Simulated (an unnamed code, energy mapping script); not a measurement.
**LaGdBr2O2 monolayer: exchange couplings from total energies**

Aim: the exchange couplings of LaGdBr2O2 monolayer from the energies of a few collinear orders, and the ordering temperature that they give.

Method: LDA with U = 4.5 eV on Gd f, ortho-atomic projectors; plane waves, U on orthogonalised atomic orbitals unless named otherwise, collinear spin, no spin–orbit coupling, in the unnamed code.

Report form: the programs' logs are mostly left out.

**1. The structure**

The cell holds 6 atoms: 1 La, 1 Gd, 2 Br and 2 O. Its edges and angles: a = 4.035 Å, b = 4.035 Å, c = 20.621 Å, α = 90.0°, β = 90.0°, γ = 90.0°. It derives from LaGdBr2O2. one layer cut from the bulk crystal, unrelaxed, 15 A of vacuum. Vacuum lies along c.

The cell comes from a database of computed structures, and need not be the one that the compound takes in experiment.

The U corrects the self-interaction that lets semilocal functionals spread d and f electrons too far. Its value here is typed, not computed.

**2. Seed run in the crystal's own cell**

A corrected shell can settle in several orbital fillings. One parallel run, with an occupation width a fifth wider than the orders use, therefore is to supply the occupation matrices. All orders start from them.

File input.yaml:

```yaml
crystal:
  lattice:
    - [4.034636, 0.0, 0.0]
    - [0.0, 4.034636, 0.0]
    - [0.0, 0.0, 20.620559]
  atoms:
    - { symbol: La, position: [0.0, 0.0, 0.44147] }
    - { symbol: Gd, position: [0.5, 0.5, 0.557087], spin: 7.0 }
    - { symbol: Br, position: [0.5, 0.5, 0.363715] }
    - { symbol: O, position: [0.5, 0.0, 0.502741] }
    - { symbol: O, position: [0.0, 0.5, 0.502741] }
    - { symbol: Br, position: [0.0, 0.0, 0.636285] }
magnetization:
  spin_polarized: true
kpoints:
  mp_grid: { grid: [7, 7, 1] }
hamiltonian:
  xc: lda
  hubbard:
    sites: [{ species: Gd, l: f, u_eff: 4.5 }]
    projectors: ortho-atomic
scf:
  occupations: { method: fermi_dirac, width: 0.06 }
output:
  eigenvalues: true
```

Command:

```
> dft run input.yaml --threads 4 --pin off --max-ram 8192MiB --backend cpu --events-out ev --progress --plain --runs-dir out
```

The job ended after 12 s (4 threads of Arm Neoverse V1, shared host; peak memory 0.78 GiB; 44 s of CPU time).

This step gave:

| Quantity | Value |
| --- | --- |
| final state | ferromagnetic |
| electrons in the corrected shells | 7.062 e |
| largest moment | 6.85 μB |

**3. Parallel start in cell A (12 atoms)**

Each cell gets its own parallel run on the same mesh, so that most of the mesh error cancels in the differences.

File input.yaml:

```yaml
crystal:
  lattice:
    - [4.034636, 0.0, 0.0]
    - [0.0, 8.069272, 0.0]
    - [0.0, 0.0, 20.620559]
  atoms:
    - { symbol: La, position: [0.0, 0.0, 0.44147] }
    - { symbol: La, position: [0.0, 0.5, 0.44147] }
    - { symbol: Gd, position: [0.5, 0.25, 0.557087], spin: 7.0 }
    - { symbol: Gd, position: [0.5, 0.75, 0.557087], spin: 7.0 }
    - { symbol: Br, position: [0.5, 0.25, 0.363715] }
    - { symbol: Br, position: [0.5, 0.75, 0.363715] }
    - { symbol: O, position: [0.5, 0.0, 0.502741] }
    - { symbol: O, position: [0.5, 0.5, 0.502741] }
    - { symbol: O, position: [0.0, 0.25, 0.502741] }
    - { symbol: O, position: [0.0, 0.75, 0.502741] }
    - { symbol: Br, position: [0.0, 0.0, 0.636285] }
    - { symbol: Br, position: [0.0, 0.5, 0.636285] }
magnetization:
  spin_polarized: true
kpoints:
  mp_grid: { grid: [7, 4, 1] }
hamiltonian:
  xc: lda
  hubbard:
    sites:
      - { species: Gd, l: f, u_eff: 4.5 }
      - { site: 2, l: f, u_eff: 4.5, starting_ns: [{ spin: up, occupation_matrix: gd2_major }, { spin: down, occupation_matrix: gd2_minor }] }
      - { site: 3, l: f, u_eff: 4.5, starting_ns: [{ spin: up, occupation_matrix: gd2_major }, { spin: down, occupation_matrix: gd2_minor }] }
    projectors: ortho-atomic
    occupation_matrices:
      gd2_major:
        matrix:
          - [0.999, 0.0, 0.0, 0.0, 0.0, 0.0, 0.0]
          - [0.0, 0.999, 0.0, 0.0, 0.0, 0.0, 0.0]
          - [0.0, 0.0, 0.999, 0.0, 0.0, 0.0, 0.0]
          - [0.0, 0.0, 0.0, 0.998, 0.0, 0.0, 0.0]
          - [0.0, 0.0, 0.0, 0.0, 0.999, 0.0, 0.0]
          - [0.0, 0.0, 0.0, 0.0, 0.0, 0.999, 0.0]
          - [0.0, 0.0, 0.0, 0.0, 0.0, 0.0, 0.999]
      gd2_minor:
        matrix:
          - [0.008, 0.0, 0.0, 0.0, 0.0, 0.0, 0.0]
          - [0.0, 0.006, 0.0, 0.0, 0.0, -0.002, 0.0]
          - [0.0, 0.0, 0.006, 0.0, 0.0, 0.0, 0.002]
          - [0.0, 0.0, 0.0, 0.018, 0.0, 0.0, 0.0]
          - [0.0, 0.0, 0.0, 0.0, 0.01, 0.0, 0.0]
          - [0.0, -0.002, 0.0, 0.0, 0.0, 0.012, 0.0]
          - [0.0, 0.0, 0.002, 0.0, 0.0, 0.0, 0.012]
scf:
  occupations: { method: fermi_dirac, width: 0.05 }
output:
  eigenvalues: true
```

Elapsed: 76 s, on 4 threads; peak memory 2.1 GiB.

Spin moment in the sphere by atom:

```csv
atom,spin moment in the sphere (μB)
La1,0.00
La2,0.00
Gd3,6.85
Gd4,6.85
Br5,0.00
Br6,0.00
O7,-0.01
O8,-0.01
O9,-0.01
O10,-0.01
Br11,-0.01
Br12,-0.01
```

The run ends ferromagnetic.

**4. Order 2: compensated +−, cell A of 12 atoms**

This order reverses 2 of the 4 neighbours at 4.04 Å and 4 of the 4 neighbours at 5.71 Å, counted for an average magnetic atom.

input.yaml, as its differences from that of step 3:

```diff
@@ -9,3 +9,3 @@
     - { symbol: Gd, position: [0.5, 0.25, 0.557087], spin: 7.0 }
-    - { symbol: Gd, position: [0.5, 0.75, 0.557087], spin: 7.0 }
+    - { symbol: Gd, position: [0.5, 0.75, 0.557087], spin: -7.0 }
     - { symbol: Br, position: [0.5, 0.25, 0.363715] }
@@ -28,3 +28,3 @@
       - { site: 2, l: f, u_eff: 4.5, starting_ns: [{ spin: up, occupation_matrix: gd2_major }, { spin: down, occupation_matrix: gd2_minor }] }
-      - { site: 3, l: f, u_eff: 4.5, starting_ns: [{ spin: up, occupation_matrix: gd2_major }, { spin: down, occupation_matrix: gd2_minor }] }
+      - { site: 3, l: f, u_eff: 4.5, starting_ns: [{ spin: up, occupation_matrix: gd2_minor }, { spin: down, occupation_matrix: gd2_major }] }
     projectors: ortho-atomic
```

It took 42 s on 4 threads; peak memory 2 GiB.

Spin moment in the sphere by atom:

```csv
atom,spin moment in the sphere (μB)
La1,0.00
La2,0.00
Gd3,6.85
Gd4,-6.85
Br5,0.00
Br6,0.00
O7,0.00
O8,0.00
O9,-0.01
O10,0.01
Br11,0.00
Br12,0.00
```

The run ends antiferromagnetic, 0.46 meV a magnetic atom below the parallel order of its cell.

**5. Order 3: parallel, cell B of 12 atoms**

The parallel order again, as the reference for this cell.

This run holds the same structure in another cell (a 4.035 → 5.706 Å, γ 90.0 → 45.0°).

input.yaml, as its differences from that of step 4:

```diff
@@ -2,3 +2,3 @@
   lattice:
-    - [4.034636, 0.0, 0.0]
+    - [4.034636, 4.034636, 0.0]
     - [0.0, 8.069272, 0.0]
@@ -8,8 +8,8 @@
     - { symbol: La, position: [0.0, 0.5, 0.44147] }
-    - { symbol: Gd, position: [0.5, 0.25, 0.557087], spin: 7.0 }
-    - { symbol: Gd, position: [0.5, 0.75, 0.557087], spin: -7.0 }
-    - { symbol: Br, position: [0.5, 0.25, 0.363715] }
-    - { symbol: Br, position: [0.5, 0.75, 0.363715] }
-    - { symbol: O, position: [0.5, 0.0, 0.502741] }
-    - { symbol: O, position: [0.5, 0.5, 0.502741] }
+    - { symbol: Gd, position: [0.5, 0.0, 0.557087], spin: 7.0 }
+    - { symbol: Gd, position: [0.5, 0.5, 0.557087], spin: 7.0 }
+    - { symbol: Br, position: [0.5, 0.0, 0.363715] }
+    - { symbol: Br, position: [0.5, 0.5, 0.363715] }
+    - { symbol: O, position: [0.5, 0.75, 0.502741] }
+    - { symbol: O, position: [0.5, 0.25, 0.502741] }
     - { symbol: O, position: [0.0, 0.25, 0.502741] }
@@ -21,3 +21,3 @@
 kpoints:
-  mp_grid: { grid: [7, 4, 1] }
+  mp_grid: { grid: [7, 7, 1] }
 hamiltonian:
@@ -28,3 +28,3 @@
       - { site: 2, l: f, u_eff: 4.5, starting_ns: [{ spin: up, occupation_matrix: gd2_major }, { spin: down, occupation_matrix: gd2_minor }] }
-      - { site: 3, l: f, u_eff: 4.5, starting_ns: [{ spin: up, occupation_matrix: gd2_minor }, { spin: down, occupation_matrix: gd2_major }] }
+      - { site: 3, l: f, u_eff: 4.5, starting_ns: [{ spin: up, occupation_matrix: gd2_major }, { spin: down, occupation_matrix: gd2_minor }] }
     projectors: ortho-atomic
```

It took 69 s on 4 threads; peak memory 2 GiB.

The run ends ferromagnetic. For each magnetic atom its energy differs from the parallel run of the first cell by 0.10 meV, an error that one common reference would have brought in.

**6. Compensated +− start in cell B (12 atoms)**

This order reverses 4 of the 4 neighbours at 4.04 Å and 0 of the 4 neighbours at 5.71 Å, counted for an average magnetic atom.

input.yaml, as its differences from that of step 5:

```diff
@@ -9,3 +9,3 @@
     - { symbol: Gd, position: [0.5, 0.0, 0.557087], spin: 7.0 }
-    - { symbol: Gd, position: [0.5, 0.5, 0.557087], spin: 7.0 }
+    - { symbol: Gd, position: [0.5, 0.5, 0.557087], spin: -7.0 }
     - { symbol: Br, position: [0.5, 0.0, 0.363715] }
@@ -28,3 +28,3 @@
       - { site: 2, l: f, u_eff: 4.5, starting_ns: [{ spin: up, occupation_matrix: gd2_major }, { spin: down, occupation_matrix: gd2_minor }] }
-      - { site: 3, l: f, u_eff: 4.5, starting_ns: [{ spin: up, occupation_matrix: gd2_major }, { spin: down, occupation_matrix: gd2_minor }] }
+      - { site: 3, l: f, u_eff: 4.5, starting_ns: [{ spin: up, occupation_matrix: gd2_minor }, { spin: down, occupation_matrix: gd2_major }] }
     projectors: ortho-atomic
```

It took 32 s on 4 threads; peak memory 1.9 GiB.

The run ends antiferromagnetic, 0.70 meV a magnetic atom below the parallel order of its cell.

**7. Parallel start in cell C (18 atoms)**

A new cell needs its own zero of energy.

File input.yaml:

```yaml
crystal:
  lattice:
    - [4.034636, 4.034636, 0.0]
    - [0.0, 12.103908, 0.0]
    - [0.0, 0.0, 20.620559]
  atoms:
    - { symbol: La, position: [0.0, 0.0, 0.44147] }
    - { symbol: La, position: [0.0, 0.333333333, 0.44147] }
    - { symbol: La, position: [0.0, 0.666666667, 0.44147] }
    - { symbol: Gd, position: [0.5, 0.0, 0.557087], spin: 7.0 }
    - { symbol: Gd, position: [0.5, 0.333333333, 0.557087], spin: 7.0 }
    - { symbol: Gd, position: [0.5, 0.666666667, 0.557087], spin: 7.0 }
    - { symbol: Br, position: [0.5, 0.0, 0.363715] }
    - { symbol: Br, position: [0.5, 0.333333333, 0.363715] }
    - { symbol: Br, position: [0.5, 0.666666667, 0.363715] }
    - { symbol: O, position: [0.5, 0.833333333, 0.502741] }
    - { symbol: O, position: [0.5, 0.166666667, 0.502741] }
    - { symbol: O, position: [0.5, 0.5, 0.502741] }
    - { symbol: O, position: [0.0, 0.166666667, 0.502741] }
    - { symbol: O, position: [0.0, 0.5, 0.502741] }
    - { symbol: O, position: [0.0, 0.833333333, 0.502741] }
    - { symbol: Br, position: [0.0, 0.0, 0.636285] }
    - { symbol: Br, position: [0.0, 0.333333333, 0.636285] }
    - { symbol: Br, position: [0.0, 0.666666667, 0.636285] }
magnetization:
  spin_polarized: true
kpoints:
  mp_grid: { grid: [7, 7, 1] }
hamiltonian:
  xc: lda
  hubbard:
    sites:
      - { species: Gd, l: f, u_eff: 4.5 }
      - { site: 3, l: f, u_eff: 4.5, starting_ns: [{ spin: up, occupation_matrix: gd2_major }, { spin: down, occupation_matrix: gd2_minor }] }
      - { site: 4, l: f, u_eff: 4.5, starting_ns: [{ spin: up, occupation_matrix: gd2_major }, { spin: down, occupation_matrix: gd2_minor }] }
      - { site: 5, l: f, u_eff: 4.5, starting_ns: [{ spin: up, occupation_matrix: gd2_major }, { spin: down, occupation_matrix: gd2_minor }] }
    projectors: ortho-atomic
    occupation_matrices:
      gd2_major:
        matrix:
          - [0.999, 0.0, 0.0, 0.0, 0.0, 0.0, 0.0]
          - [0.0, 0.999, 0.0, 0.0, 0.0, 0.0, 0.0]
          - [0.0, 0.0, 0.999, 0.0, 0.0, 0.0, 0.0]
          - [0.0, 0.0, 0.0, 0.998, 0.0, 0.0, 0.0]
          - [0.0, 0.0, 0.0, 0.0, 0.999, 0.0, 0.0]
          - [0.0, 0.0, 0.0, 0.0, 0.0, 0.999, 0.0]
          - [0.0, 0.0, 0.0, 0.0, 0.0, 0.0, 0.999]
      gd2_minor:
        matrix:
          - [0.008, 0.0, 0.0, 0.0, 0.0, 0.0, 0.0]
          - [0.0, 0.006, 0.0, 0.0, 0.0, -0.002, 0.0]
          - [0.0, 0.0, 0.006, 0.0, 0.0, 0.0, 0.002]
          - [0.0, 0.0, 0.0, 0.018, 0.0, 0.0, 0.0]
          - [0.0, 0.0, 0.0, 0.0, 0.01, 0.0, 0.0]
          - [0.0, -0.002, 0.0, 0.0, 0.0, 0.012, 0.0]
          - [0.0, 0.0, 0.002, 0.0, 0.0, 0.0, 0.012]
scf:
  occupations: { method: fermi_dirac, width: 0.05 }
output:
  eigenvalues: true
```

Elapsed: 4.5 min, on 4 threads; peak memory 4.7 GiB.

The run ends ferromagnetic. For each magnetic atom its energy differs from the parallel run of the first cell by 0.07 meV, an error that one common reference would have brought in.

**8. Run 6 (uncompensated ++−; cell C, 18 atoms)**

This order reverses 2.67 of the 4 neighbours at 4.04 Å and 1.33 of the 4 neighbours at 5.71 Å, counted for an average magnetic atom.

input.yaml, as its differences from that of step 7:

```diff
@@ -11,3 +11,3 @@
     - { symbol: Gd, position: [0.5, 0.333333333, 0.557087], spin: 7.0 }
-    - { symbol: Gd, position: [0.5, 0.666666667, 0.557087], spin: 7.0 }
+    - { symbol: Gd, position: [0.5, 0.666666667, 0.557087], spin: -7.0 }
     - { symbol: Br, position: [0.5, 0.0, 0.363715] }
@@ -35,3 +35,3 @@
       - { site: 4, l: f, u_eff: 4.5, starting_ns: [{ spin: up, occupation_matrix: gd2_major }, { spin: down, occupation_matrix: gd2_minor }] }
-      - { site: 5, l: f, u_eff: 4.5, starting_ns: [{ spin: up, occupation_matrix: gd2_major }, { spin: down, occupation_matrix: gd2_minor }] }
+      - { site: 5, l: f, u_eff: 4.5, starting_ns: [{ spin: up, occupation_matrix: gd2_minor }, { spin: down, occupation_matrix: gd2_major }] }
     projectors: ortho-atomic
```

It took 4.1 min on 4 threads; peak memory 4.8 GiB.

The run ends ferrimagnetic, 0.51 meV a magnetic atom below the parallel order of its cell.

**9. Parallel start in cell D (18 atoms)**

This run holds the same structure in another cell (a 5.706 → 4.035 Å, γ 45.0 → 90.0°).

input.yaml, as its differences from that of step 8:

```diff
@@ -2,3 +2,3 @@
   lattice:
-    - [4.034636, 4.034636, 0.0]
+    - [4.034636, 0.0, 0.0]
     - [0.0, 12.103908, 0.0]
@@ -9,11 +9,11 @@
     - { symbol: La, position: [0.0, 0.666666667, 0.44147] }
-    - { symbol: Gd, position: [0.5, 0.0, 0.557087], spin: 7.0 }
-    - { symbol: Gd, position: [0.5, 0.333333333, 0.557087], spin: 7.0 }
-    - { symbol: Gd, position: [0.5, 0.666666667, 0.557087], spin: -7.0 }
-    - { symbol: Br, position: [0.5, 0.0, 0.363715] }
-    - { symbol: Br, position: [0.5, 0.333333333, 0.363715] }
-    - { symbol: Br, position: [0.5, 0.666666667, 0.363715] }
-    - { symbol: O, position: [0.5, 0.833333333, 0.502741] }
-    - { symbol: O, position: [0.5, 0.166666667, 0.502741] }
-    - { symbol: O, position: [0.5, 0.5, 0.502741] }
+    - { symbol: Gd, position: [0.5, 0.166666667, 0.557087], spin: 7.0 }
+    - { symbol: Gd, position: [0.5, 0.5, 0.557087], spin: 7.0 }
+    - { symbol: Gd, position: [0.5, 0.833333333, 0.557087], spin: 7.0 }
+    - { symbol: Br, position: [0.5, 0.166666667, 0.363715] }
+    - { symbol: Br, position: [0.5, 0.5, 0.363715] }
+    - { symbol: Br, position: [0.5, 0.833333333, 0.363715] }
+    - { symbol: O, position: [0.5, 0.0, 0.502741] }
+    - { symbol: O, position: [0.5, 0.333333333, 0.502741] }
+    - { symbol: O, position: [0.5, 0.666666667, 0.502741] }
     - { symbol: O, position: [0.0, 0.166666667, 0.502741] }
@@ -27,3 +27,3 @@
 kpoints:
-  mp_grid: { grid: [7, 7, 1] }
+  mp_grid: { grid: [7, 3, 1] }
 hamiltonian:
@@ -35,3 +35,3 @@
       - { site: 4, l: f, u_eff: 4.5, starting_ns: [{ spin: up, occupation_matrix: gd2_major }, { spin: down, occupation_matrix: gd2_minor }] }
-      - { site: 5, l: f, u_eff: 4.5, starting_ns: [{ spin: up, occupation_matrix: gd2_minor }, { spin: down, occupation_matrix: gd2_major }] }
+      - { site: 5, l: f, u_eff: 4.5, starting_ns: [{ spin: up, occupation_matrix: gd2_major }, { spin: down, occupation_matrix: gd2_minor }] }
     projectors: ortho-atomic
```

Wall time 2.4 min (4 threads); peak memory 3.3 GiB; 8.7 min of CPU time.

The run ends ferromagnetic. For each magnetic atom its energy differs from the parallel run of the first cell by 0.01 meV, an error that one common reference would have brought in.

(Part 1 of 2 ends here.)

[Logs and program files are shortened in this print: banners, set-up blocks, solver, clock and traceback lines can be left out without a mark of their own.]

[Logs are printed without paths, hosts, clocks, repeated set-up lines and the standing remarks that a program may print on its own settings, such as how far it seeks lower states.]

[Hosts, paths, dates, database ids (printed as entryN), source tags and the programs' standing remarks are cut or masked in the printed files.]

[Where a cell is said to come from a database of computed structures, the database is the Materials Project.]
